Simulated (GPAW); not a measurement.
# YN (honeycomb monolayer): G0W0 on several meshes in GPAW

Aim: the GW shift of YN (honeycomb monolayer) against the k mesh.

Method: LDA and many-body steps on it, plane waves, in GPAW 26.7.0.

## (1) The starting structure

The cell holds 2 atoms: 1 Y and 1 N. Its edges and angles: a = 3.729 Å, b = 3.729 Å, c = 11.400 Å, α = 90.0°, β = 90.0°, γ = 120.0°. Vacuum lies along c.

As a file:

```xyz
2
Lattice="3.7289 0.0000 0.0000 -1.8645 3.2294 0.0000 0.0000 0.0000 11.4000" Properties=species:S:1:pos:R:3
Y     0.0000    2.1529    5.6992
N     1.8645    1.0765    5.7011
```

The structure was relaxed with LDA. The runs that relaxed it are not among those shown.

## (2) Empty states on the mesh, 9×9×1 mesh, 233 bands

This step: GPAW 26.7.0; DFT, LDA, plane waves, PAW.

The sums over transitions need many empty states on a uniform mesh; this step solves for them.

run.py

```python
import json
import numpy as np
from gpaw.mpi import world
from gpaw import GPAW

calc = GPAW('gs.gpw').fixed_density(kpts={'size': (9, 9, 1), 'gamma': True},
    nbands=271,
    convergence={'bands': 233},
    txt='nscf.txt')
calc.write('full.gpw', mode='all')
res = {}
kpts = calc.get_ibz_k_points()
res['kpts'] = kpts
res['eigenvalues'] = [calc.get_eigenvalues(kpt=k) for k in range(len(kpts))]
res['n_electrons'] = calc.get_number_of_electrons()

if world.rank == 0:
    with open('result.json', 'w') as f:
        json.dump(res, f, default=lambda x: x.tolist())
```

The run is started by

```
> mpirun -n 8 gpaw python run.py
```

Numbers of over 12 decimals in the logs are rounded to 6 here.

Output:

```text
Diagonalizing LCAO Hamiltonian
Converting LCAO to pw mode
convergence criteria:
- Maximum integral of absolute [eigenst]ate change: 4e-08 eV^2 / valence electron
maximum number of iterations: 100

SCF iterations
|iter     |     time |      energy | eigst |  dens |
|iter:   1|  |             | +4.80 |       |
|iter:   2|  |             | +3.60 |       |
|iter:   3|  |             | +2.49 |       |
[...]
|iter:  15|  |             | -6.98 |       |
|iter:  16|  |             | -7.29 |       |
|iter:  17|  |             | -7.64c|       |
SCF steps: 17
  __  _  _
 | _ |_)|_||  |
 |__||  | ||/\| - 26.7.0

Input parameters:
  mode=PW(ecut=600.0),
  convergence={'bands': 233},
  gpts=array([24, 24, 70]),
  kpts=MonkhorstPack(size=(9, 9, 1), gamma=True),
  maxiter=100,
  nbands=271,
  occupations=Occupations(name='fermi-dirac', width=0.001, fixmagmom=False),
  parallel={},
  xc=XC(name='LDA')
# Writing to full.gpw (mode='all')
  [... matrices ...]

timing:  # [seconds]
  Total: 0.158  # ━━━━━━━━━━━━━━━━━━━━━━━━━━━━━━━━━━━━━━━━━━━━━━━━━━━━━━━━━━━
```

Run time: 1.9 min. Hardware: 8 MPI ranks of Arm Neoverse V1, shared host; peak memory 1.9 GiB; 14 min of CPU time.

This step gave:

```yaml
gap: 0.5926 eV
k_of_the_valence_top: 0.3333, 0.3333, 0
k_of_the_conduction_bottom: 0, 0, 0
least_direct_gap: 1.710 eV
k_points_computed: 12
lowest_point_of_the_top_converged_band_above_the_valence_top: 77.6435 eV
```

On this mesh the gap is 0.593 eV.

## (3) 9×9×1

G0W0 replaces the xc potential by the self-energy, built once from these orbitals. Only a window of levels is corrected, while the sums run over the empty bands that the input names.

This step: G0W0 on LDA, plane waves, PAW.

run.py

```python
import json
import numpy as np
from gpaw.mpi import world
from gpaw.response.g0w0 import G0W0

gw = G0W0('full.gpw',
    filename='gw',
    kpts=[0, 6],
    bands=(6, 10),
    ecut=48,
    nbands=103,
    truncation='2D',
    integrate_gamma='sphere',
    q0_correction=True,
    frequencies={'type': 'nonlinear', 'domega0': 0.15, 'omega2': 15.0},
    eta=0.1,
    nblocksmax=True)
gw.calculate()
res = {mode: {k: v for k, v in r.items() if k != 'sigma_eskwn'}
       for mode, r in gw.all_results.items()}

if world.rank == 0:
    with open('result.json', 'w') as f:
        json.dump(res, f, default=lambda x: x.tolist())
```

The run is started by

```
> mpirun -n 8 gpaw python run.py
```

Output:

```text
Using integrator: PointIntegrator
NonLinearFrequencyDescriptor(from 0.000 to 87.934 eV, 172 points)
Nonperiodic BCs:  [False False  True]
Using integrator: PointIntegrator
NonLinearFrequencyDescriptor(from 0.000 to 87.934 eV, 172 points)
Nonperiodic BCs:  [False False  True]
Applying analytical 2D correction to W:
    Evaluating Gamma point contribution to W on a 13x13x1 grid
  ___  _ _ _
 |   || | | |
 | | || | | |
 |__ ||_____|
 |___|

BZ k-points: Symmetries present (total): 6

  [... matrices ...]
81 k-points: 9 x 9 x 1 Monkhorst-Pack grid
12 k-points in the irreducible part of the Brillouin zone
       k-points in crystal coordinates                weights
   0:     0.00000000    0.00000000    0.00000000          1/81
   1:     0.11111111    0.00000000    0.00000000          6/81
   2:     0.22222222   -0.11111111    0.00000000          6/81
   3:     0.22222222    0.00000000    0.00000000          6/81
   4:     0.33333333   -0.11111111    0.00000000         12/81
   5:     0.33333333    0.00000000    0.00000000          6/81
   6:     0.33333333    0.33333333    0.00000000          2/81
   7:     0.44444444   -0.22222222    0.00000000          6/81
   8:     0.44444444   -0.11111111    0.00000000         12/81
   9:     0.44444444    0.00000000    0.00000000          6/81
          ...
  11:     0.44444444    0.44444444    0.00000000          6/81

Distributing spins, k-points and bands (1 x 2 x 4) over 1 process
Number of blocks: 8

Quasi particle states:
k-points (IBZ indices): [0, 6]
Band range: (6, 10)
  [... matrices ...]
Computational parameters:
Plane wave cut-off: 48 eV
Number of bands: 103
Coulomb cutoff: 2D
Broadening: 0.1 eV

fxc modes: GW
Kernel: RPA
Using full-frequency real axis integration
Summing all q:

Calculating screened Coulomb potential
2D Coulomb truncation
NonLinearFrequencyDescriptor(from 0.000 to 87.934 eV, 172 points)
Removing empty qpoint cache files...

Calculating chi0 body with:
    Ground state adapter containing:
    Number of spins: 1
    Number of kpoints: 81
    Number of irreducible kpoints: 12
    Number of completely occupied states: 8
    Number of partially occupied states: 8
    Occupied states memory: 4.921875 M / cpu

    Linear response parametrization:
    q_c: [0.0, 0.0, 0.0]
    Number of frequency points: 172
    Planewave cutoff: 48.0
    Number of bands: 103
    Number of planewaves: 109
    Broadening (eta): 0.1
    comm.size: 8
    kncomm.size: 1
    blockcomm.size: 8

    Memory estimate of potentially large arrays:
        chi0_wGG: 3.897728 M / cpu
Integrating chi0 body.

Symmetries of q_c:
    Direct symmetries (Uq -> q): 6
    Indirect symmetries (TUq -> q): 6
In total 12 allowed symmetries.

  [... matrices ...]
12 groups of equivalent kpoints. 85.185185% reduction.

Integral kind: spectral function
Integrating chi0 head and wings.

Symmetries of q_c:
    Direct symmetries (Uq -> q): 6
    Indirect symmetries (TUq -> q): 6
In total 12 allowed symmetries.

  [... matrices ...]
12 groups of equivalent kpoints. 85.185185% reduction.

Integral kind: spectral function wings

Calculating chi0 body with:
    Ground state adapter containing:
    Number of spins: 1
    Number of kpoints: 81
    Number of irreducible kpoints: 12
    Number of completely occupied states: 8
    Number of partially occupied states: 8
    Occupied states memory: 4.921875 M / cpu

[... the further q-points ...]

Results:
f:      Occupation numbers
eps:     KS-eigenvalues [eV]
vxc:     KS vxc [eV]
exx:     Exact exchange [eV]
sigma:   Self-energies [eV]
dsigma:  Self-energy derivatives
Z:       Renormalization factors
qp:      QP-energies [eV]

k-point 0 (0): (0.000, 0.000, 0.000)                GW
band       f     eps     vxc     exx   sigma  dsigma       Z      qp
                                                                   GW
   6   1.000  -2.946 -16.590 -20.536   3.454  -0.437   0.696  -3.289
   7   1.000  -1.968 -13.043 -16.040   1.976  -0.326   0.754  -2.737
   8   0.000  -0.258  -6.387  -2.831  -2.310  -0.208   0.828   0.773
   9   0.000   2.101  -5.743  -3.118  -1.632  -0.222   0.818   2.913

k-point 1 (6): (0.333, 0.333, 0.000)                GW
band       f     eps     vxc     exx   sigma  dsigma       Z      qp
                                                                   GW
   6   1.000  -2.242 -17.058 -20.682   3.204  -0.400   0.714  -2.542
   7   1.000  -0.850 -16.688 -20.058   2.669  -0.333   0.750  -1.377
   8   0.000   1.566 -10.760  -5.834  -2.870  -0.259   0.794   3.198
   9   0.000   1.793 -13.691  -8.958  -2.383  -0.269   0.788   3.644
```

Run time: 1.7 min. Hardware: 8 MPI ranks; peak memory 3.1 GiB; 13 min of CPU time.

Numbers from this step:

```yaml
g0w0_gap_on_the_points_computed: 2.150 eV
least_direct_g0w0_gap_on_the_computed_points: 3.511 eV
z_at_the_valence_top: 0.7503
z_at_the_conduction_bottom: 0.8276
starting_gap_on_the_mesh: 0.5926 eV
k_of_the_valence_top: 0.3333, 0.3333, 0
k_of_the_conduction_bottom: 0, 0, 0
```

The gap on the mesh goes from 0.59 eV to 2.15 eV, a correction of +1.56 eV.

## (4) Empty states on the mesh, 6×6×1 mesh, 113 bands

This step: DFT, LDA, plane waves, PAW.

run.py

```python
import json
import numpy as np
from gpaw.mpi import world
from gpaw import GPAW

calc = GPAW('gs.gpw').fixed_density(kpts={'size': (6, 6, 1), 'gamma': True},
    nbands=131,
    convergence={'bands': 113},
    txt='nscf.txt')
calc.write('full.gpw', mode='all')
res = {}
kpts = calc.get_ibz_k_points()
res['kpts'] = kpts
res['eigenvalues'] = [calc.get_eigenvalues(kpt=k) for k in range(len(kpts))]
res['n_electrons'] = calc.get_number_of_electrons()

if world.rank == 0:
    with open('result.json', 'w') as f:
        json.dump(res, f, default=lambda x: x.tolist())
```

The run is started by

```
> mpirun -n 8 gpaw python run.py
```

Output:

```text
Diagonalizing LCAO Hamiltonian
Converting LCAO to pw mode
convergence criteria:
- Maximum integral of absolute [eigenst]ate change: 4e-08 eV^2 / valence electron
maximum number of iterations: 100

SCF iterations
|iter     |     time |      energy | eigst |  dens |
|iter:   1|  |             | +4.38 |       |
|iter:   2|  |             | +3.10 |       |
|iter:   3|  |             | +1.98 |       |
[...]
|iter:  12|  |             | -6.67 |       |
|iter:  13|  |             | -7.12 |       |
|iter:  14|  |             | -7.65c|       |
SCF steps: 14
  __  _  _
 | _ |_)|_||  |
 |__||  | ||/\| - 26.7.0

Input parameters:
  mode=PW(ecut=600.0),
  convergence={'bands': 113},
  gpts=array([24, 24, 70]),
  kpts=MonkhorstPack(size=(6, 6, 1), gamma=True),
  maxiter=100,
  nbands=131,
  occupations=Occupations(name='fermi-dirac', width=0.001, fixmagmom=False),
  parallel={},
  xc=XC(name='LDA')
# Writing to full.gpw (mode='all')
  [... matrices ...]

timing:  # [seconds]
  Total: 0.097  # ━━━━━━━━━━━━━━━━━━━━━━━━━━━━━━━━━━━━━━━━━━━━━━━━━━━━━━━━━━━
```

The job ended after 24 s (8 MPI ranks; peak memory 1.6 GiB; 3.2 min of CPU time).

Numbers from this step:

* gap: 0.5926 eV
* k of the valence top: 0.3333, 0.3333, 0
* k of the conduction bottom: 0, 0, 0
* least direct gap: 1.710 eV
* k points computed: 7
* lowest point of the top converged band, above the valence top: 45.18 eV

On this mesh the gap is 0.593 eV.

## (5) 6×6×1

This step: G0W0 on LDA, plane waves, PAW.

run.py

```python
import json
import numpy as np
from gpaw.mpi import world
from gpaw.response.g0w0 import G0W0

gw = G0W0('full.gpw',
    filename='gw',
    kpts=[0, 4],
    bands=(6, 10),
    ecut=48,
    nbands=103,
    truncation='2D',
    integrate_gamma='sphere',
    q0_correction=True,
    frequencies={'type': 'nonlinear', 'domega0': 0.15, 'omega2': 15.0},
    eta=0.1,
    nblocksmax=True)
gw.calculate()
res = {mode: {k: v for k, v in r.items() if k != 'sigma_eskwn'}
       for mode, r in gw.all_results.items()}

if world.rank == 0:
    with open('result.json', 'w') as f:
        json.dump(res, f, default=lambda x: x.tolist())
```

The run is started by

```
> mpirun -n 8 gpaw python run.py
```

Output:

```text
Using integrator: PointIntegrator
NonLinearFrequencyDescriptor(from 0.000 to 87.934 eV, 172 points)
Nonperiodic BCs:  [False False  True]
Using integrator: PointIntegrator
NonLinearFrequencyDescriptor(from 0.000 to 87.934 eV, 172 points)
Nonperiodic BCs:  [False False  True]
Applying analytical 2D correction to W:
    Evaluating Gamma point contribution to W on a 19x19x1 grid
  ___  _ _ _
 |   || | | |
 | | || | | |
 |__ ||_____|
 |___|

BZ k-points: Symmetries present (total): 6

  [... matrices ...]
36 k-points: 6 x 6 x 1 Monkhorst-Pack grid + [1/12,1/12,0.000000]
7 k-points in the irreducible part of the Brillouin zone
       k-points in crystal coordinates                weights
   0:     0.00000000    0.00000000    0.00000000          1/36
   1:     0.16666667    0.00000000    0.00000000          6/36
   2:     0.33333333   -0.16666667    0.00000000          6/36
   3:     0.33333333    0.00000000    0.00000000          6/36
   4:     0.33333333    0.33333333    0.00000000          2/36
   5:     0.50000000    0.33333333    0.00000000         12/36
   6:     0.50000000    0.50000000    0.00000000          3/36

Distributing spins, k-points and bands (1 x 2 x 4) over 1 process
Number of blocks: 8

Quasi particle states:
k-points (IBZ indices): [0, 4]
Band range: (6, 10)
  [... matrices ...]
Computational parameters:
Plane wave cut-off: 48 eV
Number of bands: 103
Coulomb cutoff: 2D
Broadening: 0.1 eV

fxc modes: GW
Kernel: RPA
Using full-frequency real axis integration
Summing all q:

Calculating screened Coulomb potential
2D Coulomb truncation
NonLinearFrequencyDescriptor(from 0.000 to 87.934 eV, 172 points)
Removing empty qpoint cache files...

Calculating chi0 body with:
    Ground state adapter containing:
    Number of spins: 1
    Number of kpoints: 36
[...]
q_c: [1.3877787807814457e-17, 1.3877787807814457e-17, 0.0]
    Number of frequency points: 172
    Planewave cutoff: 48.0
    Number of bands: 103
    Number of planewaves: 109
    Broadening (eta): 0.1
    comm.size: 8
    kncomm.size: 1
    blockcomm.size: 8

    Memory estimate of potentially large arrays:
        chi0_wGG: 3.897728 M / cpu
Integrating chi0 body.

Symmetries of q_c:
    Direct symmetries (Uq -> q): 6
    Indirect symmetries (TUq -> q): 6
In total 12 allowed symmetries.

  [... matrices ...]
7 groups of equivalent kpoints. 80.555556% reduction.

Integral kind: spectral function
Integrating chi0 head and wings.

Symmetries of q_c:
    Direct symmetries (Uq -> q): 6
    Indirect symmetries (TUq -> q): 6
In total 12 allowed symmetries.

  [... matrices ...]
7 groups of equivalent kpoints. 80.555556% reduction.

Integral kind: spectral function wings

Calculating chi0 body with:
    Ground state adapter containing:
    Number of spins: 1
    Number of kpoints: 36
    Number of irreducible kpoints: 7
    Number of completely occupied states: 8
    Number of partially occupied states: 8
[... the further q-points ...]

Results:
f:      Occupation numbers
eps:     KS-eigenvalues [eV]
vxc:     KS vxc [eV]
exx:     Exact exchange [eV]
sigma:   Self-energies [eV]
dsigma:  Self-energy derivatives
Z:       Renormalization factors
qp:      QP-energies [eV]

k-point 0 (0): (0.000, 0.000, 0.000)                GW
band       f     eps     vxc     exx   sigma  dsigma       Z      qp
                                                                   GW
   6   1.000  -2.946 -16.590 -20.538   3.403  -0.422   0.703  -3.330
   7   1.000  -1.968 -13.043 -16.040   1.932  -0.323   0.756  -2.773
   8   0.000  -0.258  -6.387  -2.830  -2.292  -0.212   0.825   0.786
[...]
k-point 1 (4): (0.333, 0.333, 0.000)                GW
band       f     eps     vxc     exx   sigma  dsigma       Z      qp
                                                                   GW
[...]
8   0.000   1.566 -10.760  -5.834  -2.832  -0.259   0.794   3.229
   9   0.000   1.793 -13.691  -8.963  -2.339  -0.278   0.783   3.662
```

It took 42 s on 8 MPI ranks; peak memory 2.8 GiB; 4.9 min of CPU time.

Numbers from this step:

- G0W0 gap on the points computed: 2.205 eV
- least direct G0W0 gap on the computed points: 3.559 eV
- Z at the valence top: 0.7597
- Z at the conduction bottom: 0.8249
- starting gap on the mesh: 0.5926 eV
- k of the valence top: 0.3333, 0.3333, 0
- k of the conduction bottom: 0, 0, 0

Against G0W0 in GPAW (9×9×1 mesh, 103 bands, screening to 48 eV, full frequency, Hilbert transform), the gap moves by +0.055 eV.

## (6) Side by side

Times are wall times on 8 MPI ranks of Arm Neoverse V1, shared host, good to a factor of about two.

```csv
run,mesh,bands,screening cutoff (eV),DFT gap (eV),gap on the mesh (eV),direct (eV),time
9×9×1,9×9×1,103,48,0.593,2.150,3.511,1.7 min
6×6×1,6×6×1,103,48,0.593,2.205,3.559,42 s
```

## (7) Outcome

```
9×9×1        : 2.150 eV
6×6×1        : 2.205 eV
known limits : not at the basis limit; no spin-orbit coupling
```

In words: 6×6×1: +0.055 eV against 9×9×1. Bands and cutoff are finite, so the gap is not at the basis limit. The miss can reach some tenths of an eV and take either sign; the mesh is an error of its own. These stock PAW sets were not made for GW. In the G0W0 runs levels were corrected at 2 k points alone, so a gap called «on the mesh» is the least over those, and an edge elsewhere would be missed. The many-body steps are scalar-relativistic: spin-orbit coupling is not in them.

[Paths, hosts, dates, memory and timing lines, banners, echoed tables and standing remarks are left out of the program output.]

[Logs are printed without paths, hosts, clocks, repeated set-up lines and the standing remarks that a program may print on its own settings, such as how far it seeks lower states.]

[Runs of the session that timed out or met a known fault of the program may be left out.]

[Hosts, paths, dates, database ids (printed as entryN), source tags and the programs' standing remarks are cut or masked in the printed files.]
